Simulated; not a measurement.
# Quasiparticle gap of Sb (honeycomb multilayer)

How far does one-shot GW move the PBE gap of Sb (honeycomb multilayer)?

Main program and level: unnamed code; PBE, then G0W0 on it, plane waves, PAW.

### 1. Set-up

The cell holds 6 atoms: 6 Sb. Its edges and angles: a = 4.079 Å, b = 4.079 Å, c = 49.100 Å, α = 90.0°, β = 90.0°, γ = 120.0°. Regions: layer 1 (Sb-hc), 2 atoms (2 Sb); layer 2 (Sb-hc), 2 atoms (2 Sb); layer 3 (Sb-hc), 2 atoms (2 Sb). Vacuum lies along c.

As a file:

```cif
data_structure
_symmetry_space_group_name_H-M 'P 1'
_symmetry_Int_Tables_number 1
_cell_length_a 4.0789
_cell_length_b 4.0789
_cell_length_c 49.1000
_cell_angle_alpha 90.000
_cell_angle_beta 90.000
_cell_angle_gamma 120.000
_cell_volume 707.44
loop_
_atom_site_label
_atom_site_type_symbol
_atom_site_fract_x
_atom_site_fract_y
_atom_site_fract_z
_atom_site_occupancy
Sb1 Sb 0.33333 0.66667 0.40160 1
Sb2 Sb 0.66667 0.33333 0.36810 1
Sb3 Sb 0.66667 0.33333 0.51676 1
Sb4 Sb 0.33333 0.66667 0.48324 1
Sb5 Sb 0.33333 0.66667 0.63190 1
Sb6 Sb 0.66667 0.33333 0.59840 1
```

The structure was relaxed with PBE-D3(BJ). The runs that relaxed it are not among those shown. Spin-orbit coupling is left out unless a step names it. The Coulomb interaction is cut off across the vacuum.

### 2. The PBE band structure

The cheap functional maps the bands first; the places of the edges decide which points the dearer methods must see.

This step: DFT, PBE, plane waves, PAW; PAW set soft_1.

Input file input.yaml:

```yaml
crystal:
  lattice:
    - [4.0788633379, 0.0, 0.0]
    - [-2.0394316689, 3.5323992692, 0.0]
    - [0.0, 0.0, 49.1]
  atoms:
    - { symbol: Sb, position: [0.3333333333, 0.6666666667, 0.4016049254] }
    - { symbol: Sb, position: [0.6666666667, 0.3333333333, 0.3681037913] }
    - { symbol: Sb, position: [0.6666666667, 0.3333333333, 0.5167586587] }
    - { symbol: Sb, position: [0.3333333333, 0.6666666667, 0.4832413413] }
    - { symbol: Sb, position: [0.3333333333, 0.6666666667, 0.6318962087] }
    - { symbol: Sb, position: [0.6666666667, 0.3333333333, 0.5983950746] }
  periodic: [true, true, false]
kpoints:
  mp_grid: { grid: [6, 6, 1] }
  band_path:
    path:
      - [0, 0, 0]
      - [0.5, 0, 0]
      - [0.3333333333333, 0.3333333333333, 0]
      - [0, 0, 0]
    npoints: 10
hamiltonian:
  xc: pbe
  pseudopotentials: { kind: paw, paw: { folder: soft_1 } }
scf:
  occupations: { method: fermi_dirac, width: 0.02 }
  n_extra_bands: 6
output:
  eigenvalues: true
  write_density: true
  write_potential: true
  elf: true
  volumetric_format: npy
```

Run with:

```sh
dft run input.yaml --threads 4 --pin off --max-ram 17510MiB --backend cpu --events-out ev --progress --plain --runs-dir out
```

Numbers of over 12 decimals in the logs are rounded to 6 here.

The log of the run:

```text
scf.n_extra_bands = 6 over 45 filled bands (N_el = 90.0): the run solves 51 bands
Engine: dft, aarch64-unknown-linux-gnu
Pseudopotentials: kind: paw
Pseudopotential: Sb, paw, valence charge 15, recommended cutoff 420 eV (normal), soft_1/Sb.paw
Functional definition: PBE
  parameter kappa = 0.804
  parameter beta = 0.066725
  exchange = pbe_x(kappa = kappa, mu = beta*pi^2/3)
  correlation = pbe_c(beta = beta)
Crystal: 6 atoms, lattice volume = 707.441 Å³
Basis set: ecut = 420 eV, 13773 PW (Γ)
Bands: 51, of which v1, the nominal top of the filled ones, is band 45 counted from 1 (44 counted from 0)
Symmetry: 12 space group operations
Space group: P-3m1 (ITA 164), of the structure as read, at distance tolerance 8.9e-5 Å
k-points: 7 of 36
Non-local potential: Sb, projectors of the file, l = 0: 2, l = 1: 2, l = 2: 2, l = 3: 1
PAW form: soft (Blöchl's): semilocal exchange-correlation on the pseudo side does not see the compensation charge
PAW one-centre angular grid: Sb, 590 points (default); XC on 64 Gauss nodes
Initial density: superposition of atomic densities (neutral atoms: chi_scale 0, normalization atom)
Initial wavefunctions: pseudopotential atomic-orbital guess
Functional: x = pbe(κ = 0.804, μ = 0.219515), c = pbe(β = 0.066725)
iter 1 solved again at ethr=8.07e-4 eV; its pass at ethr=3.10e-3 eV (dr2=7.26e-1 eV) is discarded
SCF iter   1: F=—  HF=-38906.941196 eV  |F-HF|=—  |Δ(HF+E_count)|=         —  Δρ=9.85e-3  dr2=7.26e-1  ethr=8.07e-4  ⟨swp⟩=2.0  Hψ=2300  notcnv=0
preconditioner: auto → Resta (q_TF=auto, 1.935 Å⁻¹)  ε∞=2.2  [insulator: Δε(μ)=0.693 eV  Ē_g=6.948 eV  σ=0.020 eV  W_gap=1.00  n_scr=96 (ndim 8)  ℏωp=7.6 eV  f_vac=0.650  D(μ)=0.00/eV (n_scr^D=0)  ε∞_Penn≈2.2  vacuum switching on, ρ_ref=3.5e-3 e/Å³]
SCF iter   2: F=—  HF=-38906.869529 eV  |F-HF|=—  |Δ(HF+E_count)|=   7.17e-2  Δρ=5.43e-3  dr2=2.16e-1  ethr=8.07e-4  ⟨swp⟩=2.4  Hψ=469  notcnv=0
SCF iter   3: F=—  HF=-38906.852306 eV  |F-HF|=—  |Δ(HF+E_count)|=   1.72e-2  Δρ=6.01e-4  dr2=9.47e-3  ethr=2.39e-4  ⟨swp⟩=3.7  Hψ=672  notcnv=0
SCF iter   4: F=—  HF=-38906.854283 eV  |F-HF|=—  |Δ(HF+E_count)|=   1.98e-3  Δρ=4.93e-4  dr2=1.77e-2  ethr=1.05e-5  ⟨swp⟩=4.7  Hψ=696  notcnv=0
SCF iter   5: F=—  HF=-38906.853178 eV  |F-HF|=—  |Δ(HF+E_count)|=   1.10e-3  Δρ=8.31e-5  dr2=1.31e-4  ethr=1.05e-5  ⟨swp⟩=2.9  Hψ=507  notcnv=0  defer=2
SCF iter   6: F=—  HF=-38906.853217 eV  |F-HF|=—  |Δ(HF+E_count)|=   3.85e-5  Δρ=2.75e-5  dr2=7.06e-6  ethr=1.46e-7  ⟨swp⟩=3.7  Hψ=794  notcnv=0  defer=2
SCF iter   7: F=—  HF=-38906.853250 eV  |F-HF|=—  |Δ(HF+E_count)|=   3.32e-5  Δρ=9.66e-6  dr2=7.49e-7  ethr=7.84e-9  ⟨swp⟩=3.3  Hψ=767  notcnv=0  defer=2
SCF iter   8: F=-38906.853251 eV  HF=-38906.853251 eV  |F-HF|=1.00e-7  |Δ(HF+E_count)|=   6.84e-7  Δρ=1.90e-6  dr2=3.36e-8  ethr=1.11e-10  ⟨swp⟩=9.3  Hψ=1464  notcnv=0
SCF 1 converged in 8 iterations: F = -38906.853251 eV  dr2 = 3.36e-8
  greatest PAW one-centre occupation: 0.996 electrons in one spin orbital (limit 2), on the Sb atom at site 4 (counted from 0), in its partial waves of l = 2
NSCF: frozen V_eff on 31 k-points
WARN: The output density's exchange-correlation potential varies sharply where the density is thin. Do not read a vacuum level from v_tot or v_xc, or from such a field of the output density. On a cell that repeats whose density bears no net charge and no dipole along the vacuum's axis use v_es (v_loc + v_h of the components); under efield.dipole_correction with no amplitude use v_es + v_field, which holds any externa [...]
SCF converged after 8 iterations
Free energy (F): -38906.853251 eV
Harris-Foulkes:  -38906.853251 eV  (|F-HF|=1.00e-7)
Internal energy: -38906.853251 eV  (E = F + TS)
E sigma→0 (E₀):  -38906.853251 eV
Fermi energy:    -4.264092 eV
--- Per-component energies (eV) ---
  E_band       = -2274.339036
  E_kinetic    = 973.848979
  E_local      = -359869.243913  (includes V_loc(G=0)·N_el)
  E_nonlocal   = 2338.363011
  E_hartree    = 178482.587502
  E_xc         = -590.428280
  E_vxc        = -540.553661  (∫ρ·V_xc dr)
  E_paw        = -27261.459506  (= ΣΔE_a)
  E_vpaw       = -2141.941424  (= ΣTr[D̂ρ^β])
  E_aug_tail   = 0.000826  (compensation charges beyond the density's cutoff)
  E_ewald      = 167019.478131
  E_smearing   = -0.000000  (= −TS)
  E_closure    = -0.000000  (closes the sum)
  Σ components = -38906.853251   (vs F -38906.853251, Δ=0.00e0)
--- Band table (eV; the first three rows and the last of 7) ---
  k-point 0: bands = [... 41 lower, -4.7491, -4.7168, -4.7168, -4.6615, -3.2774, -2.9194, -2.7075, -2.0568, ... 2 higher]
  k-point 1: bands = [... 41 lower, -5.3613, -5.3156, -5.2836, -4.6066, -3.1626, -2.9635, -2.7618, -1.6165, ... 2 higher]
  k-point 2: bands = [... 41 lower, -6.0636, -6.0317, -5.7063, -5.2710, -3.9219, -3.5077, -3.0646, -2.1113, ... 2 higher]
  k-point 6: bands = [... 41 lower, -6.6717, -6.6717, -6.3073, -6.3073, -3.7379, -3.4083, -3.0744, -1.8532, ... 2 higher]
```

The job ended after 11 s (4 threads of Arm Neoverse V1, shared host; peak memory 1.3 GiB; 42 s of CPU time).

Reading the cycles: dr2 is the Hartree energy of the density residual (eV), the measure of convergence; HF is the Harris–Foulkes estimate of the energy, which meets the free energy F at convergence.

This step gave:

```
filled bands                    : 45
gap                             : 0.6611 eV
valence top at                  : k = (0.067, 0.067, 0.000)
conduction bottom at            : k = (0.000, 0.333, 0.000)
least direct gap                : 1.100 eV
cell height                     : 49.10 Å
thickness between outer atoms   : 12.95 Å
ionisation potential (top face) : 4.583 eV
electron affinity (top face)    : 3.922 eV
```

The gap is indirect, with the least direct gap 0.44 eV higher.

Electronic bands along the path, in eV, zero at the top of the highest nominally filled band:

```
  point  band 42  band 43  band 44  band 45  band 46  band 47  band 48  band 49
      Γ    -0.17    -0.13    -0.13    -0.08     1.31     1.66     1.88     2.53
halfway    -1.15    -1.11    -0.82    -0.23     0.87     1.17     1.51     2.99
      M    -1.78    -1.77    -1.74    -1.42     1.15     1.40     1.58     1.69
halfway    -2.20    -2.09    -1.73    -1.41     1.32     1.74     2.14     2.35
      K    -2.09    -2.09    -1.72    -1.72     0.85     1.17     1.51     2.73
halfway    -2.04    -1.37    -0.79    -0.23     1.61     1.97     2.32     2.40
      Γ    -0.17    -0.13    -0.13    -0.08     1.31     1.66     1.88     2.53
```

Valence density in the ca plane at fractional y = 0.333, with atoms of Sb within 0.2 Å of it. It is the smooth field of the valence electrons, not physical close to the nuclei.

Ten steps, logarithmic in the rise over the least value, from '0' (0 e/Å³) to '9' (14 e/Å³), each cell a mean:
```
10000000011122232110000122322211100000000000
00000000001124564310001245643211000000000000
00000000001136897421001368974210000000000000
00000000001137998421012379984210000000000000
00000000001136887421001358874210000000000000
10000000001123554210001235542211000000000000
11000000011122222100000122222211100000000000
11000000112221111000000011111221100000000000
21100000122211100000000000111222110000000000
21100000122211110000000000111222110000000000
11000000112221111000000011112221100000000000
```
Columns run along c (16.0 Å, from fractional 0.41 to 0.73 of the cell), rows up along a (4.1 Å). Atoms in or near the plane, at fractional coordinates: Sb at (0.52, 0.67), Sb at (0.60, 0.67).

Electrostatic potential energy in the ca plane at fractional y = 0.333, with atoms of Sb within 0.2 Å of it. With pseudopotentials it is smooth inside the atoms' cores, unlike the true potential.

Values in eV, 6 rows by 16 columns, each cell a mean:
```
 -2  -1  -1  -3  -8 -25  -8  -1  -7 -24 -10  -3  -1   0   0   0
 -1   0  -1  -2 -20 -44 -21  -1 -19 -44 -23  -2   0   0   0   0
 -1   0  -1  -2 -18 -42 -18  -1 -16 -42 -20  -2   0   0   0   0
 -3  -1  -1  -3  -6 -15  -5  -1  -4 -15  -7  -4  -1   0   0   0
 -6  -1  -2  -7  -6  -3  -1  -1  -1  -2  -6  -8  -2   0   0   0
 -5  -1  -1  -6  -6  -4  -2  -1  -1  -3  -5  -7  -2   0   0   0
```
Columns run along c (16.0 Å, from fractional 0.41 to 0.73 of the cell; values clipped at the 3rd and 97th percentile), rows up along a (4.1 Å). Atoms in or near the plane, at fractional coordinates: Sb at (0.52, 0.67), Sb at (0.60, 0.67).

### 3. The quasiparticle correction

G0W0 replaces the xc potential by the self-energy, built once from these orbitals. Only a window of levels is corrected, while the sums run over the empty bands that the input names. This step takes PAW set soft_1 files.

This step: G0W0 on PBE, plane waves, PAW; PAW set soft_1.

input.yaml, the sections that differ from step 2:

```yaml
kpoints:
  mp_grid: { grid: [3, 3, 1] }
scf:
  occupations: { method: fixed }
  convergence: { dr2_threshold: 1.0e-10 }
gw:
  n_empty_bands: 841
  ecut_chi: 65.0
  qp_bands: [v2, c2]
  qp_kpoints: band_edges
  screening: { model: contour_deformation }
# crystal, hamiltonian: as in step 2
# output: removed
```

The log of the run:

```text
[...]
Crystal: 6 atoms, lattice volume = 707.441 Å³
Basis set: ecut = 420 eV, 13773 PW (Γ)
Bands: 54, of which v1, the nominal top of the filled ones, is band 45 counted from 1 (44 counted from 0)
Symmetry: 12 space group operations
[...]
k-points: 3 of 9
[...]
SCF iter  12: F=-38905.752658 eV  HF=-38905.752658 eV  |F-HF|=2.04e-10  |Δ(HF+E_count)|=  1.16e-10  Δρ=3.00e-8  dr2=5.72e-12  ethr=1.00e-12  ⟨swp⟩=16.3  Hψ=813  notcnv=0
SCF 1 converged in 12 iterations: F = -38905.752658 eV  dr2 = 5.72e-12
[...]
NSCF: frozen V_eff on 3 k-points
G₀W₀ screening: q 1/3
[... further progress lines ...]
[...]
SCF converged after 12 iterations
Free energy (F): -38905.752658 eV
[...]
Internal energy: -38905.752658 eV  (E = F + TS)
E sigma→0 (E₀):  -38905.752658 eV
Fermi energy:    -4.511340 eV
[...]
--- Band table (eV) ---
  k-point 0: bands = [... 41 lower, -4.5585, -4.5294, -4.5294, -4.5113, -3.1121, -2.7476, -2.5374, -1.8825, ... 5 higher]
  k-point 1: bands = [... 41 lower, -5.8760, -5.8472, -5.5439, -5.1053, -3.7577, -3.3390, -2.8951, -1.9541, ... 5 higher]
  k-point 2: bands = [... 41 lower, -6.5062, -6.5062, -6.1407, -6.1407, -3.5721, -3.2358, -2.9020, -1.7098, ... 5 higher]
--- G₀W₀: contour deformation, 7 samples at zero and on the imaginary axis and 1 off it, 9 q-points, 841 empty bands' worth ---
  eigenvalues of the whole cell's RPA ε∞ on this k-mesh (on a slab, of 1 + 4πα/V) = 1.2885, 11.1881, 11.1881; static W/v taken at q = 0 is 0.160084
  bands read: the sum over 886 bands ends inside a degenerate multiplet in 1 slot, whose members it reads at an even weight; the widest, k=0: bands 886 to 887 (counted from 1) at 1/2 each
  gw.qp_kpoints: band_edges: 3 of 3 stored k-points solved, in 1 pass; an edge of the gap read off the rows below is read off those points alone
    ik  band        ε_KS         Σx   Σc(E_QP)       V_xc       Z   E_QP_lin       E_QP  E_QP is
     0    44     -4.5294   -15.3719     1.3067   -13.8614  0.7218    -4.7342    -4.7331  root
     0    45     -4.5113   -12.3005     0.4274   -11.9414  0.7319    -4.4432    -4.4430  root
     0    46     -3.1121    -9.0329    -3.7286   -12.8242  0.7352    -3.0493    -3.0495  root
     0    47     -2.7476    -8.8376    -4.0019   -13.1126  0.7230    -2.4724    -2.4745  root
     1    44     -5.5439   -13.8022     1.2925   -12.2768  0.7082    -5.7793    -5.7768  root
     1    45     -5.1053   -13.8013     0.9377   -12.7804  0.7189    -5.1887    -5.1885  root
     1    46     -3.7577    -7.3105    -3.2375   -10.4668  0.7401    -3.8388    -3.8390  root
     1    47     -3.3390    -7.3962    -3.4197   -10.8433  0.7283    -3.3115    -3.3116  root
     2    44     -6.1407   -14.2305     1.5007   -12.5479  0.7029    -6.3238    -6.3227  root
     2    45     -6.1407   -14.2305     1.5007   -12.5479  0.7029    -6.3238    -6.3227  root
     2    46     -3.5721    -6.5318    -3.2517    -9.7124  0.7353    -3.6430    -3.6432  root
     2    47     -3.2358    -6.7512    -3.3578   -10.1026  0.7213    -3.2421    -3.2421  root
```

It took 3.9 min on 4 threads; peak memory 6.6 GiB.

This step gave:

* bands summed: 886
* plane waves in the screening matrix: 875
* q-points in the mesh: 9
* G0W0 gap on the mesh: 0.6040 eV
* k of the valence top: 0, 0, 0
* k of the conduction bottom: 0, 0.3333, 0
* starting gap on the mesh: 0.7536 eV
* Z at the valence top: 0.7319
* Z at the conduction bottom: 0.7401
* least direct G0W0 gap on the computed points: 1.349 eV

The gap on the mesh goes from 0.75 eV to 0.60 eV, a correction of −0.15 eV. Between the two edge states, bare exchange in place of the xc potential would open the gap by 3.52 eV, and correlation takes back 3.66 eV. The start differs from the 0.66 eV found before because this mesh misses an edge.

Limits: finite bands, cutoff and mesh; coarse mesh for a sheet; no spin-orbit coupling. v1 is the top filled band, c1 the lowest empty one. The levels before and after the correction (eV, zero at the valence-band top of each column):

|  | conduction bottom | valence top |
| --- | --- | --- |
| Kohn-Sham | 0.75 | 0.00 |
| G0W0 | 0.60 | 0.00 |

```
                    level  occupation  energy (eV)
Kohn-Sham            Γ v2           2       -0.018
Kohn-Sham            Γ v1           2        0.000
Kohn-Sham            Γ c1           0        1.399
Kohn-Sham            Γ c2           0        1.764
Kohn-Sham  (0 0.333 0) v2           2       -1.033
Kohn-Sham  (0 0.333 0) v1           2       -0.594
Kohn-Sham  (0 0.333 0) c1           0        0.754
Kohn-Sham  (0 0.333 0) c2           0        1.172
     G0W0            Γ v2           2       -0.290
     G0W0            Γ v1           2        0.000
     G0W0            Γ c1           0        1.394
     G0W0            Γ c2           0        1.969
     G0W0  (0 0.333 0) v2           2       -1.334
     G0W0  (0 0.333 0) v1           2       -0.745
     G0W0  (0 0.333 0) c1           0        0.604
     G0W0  (0 0.333 0) c2           0        1.131
```

(Continued in part 2 of 2.)

[Paths, hosts, dates, memory and timing lines, banners, echoed tables and standing remarks are left out of the program output.]

[Logs are printed without paths, hosts, clocks, repeated set-up lines and the standing remarks that a program may print on its own settings, such as how far it seeks lower states.]

[Runs of the session that timed out or met a known fault of the program may be left out.]

[Cells called generated may have been cut or substituted from an entry of the Crystallography Open Database or the Materials Project.]

[Hosts, paths, dates, database ids (printed as entryN), source tags and the programs' standing remarks are cut or masked in the printed files.]
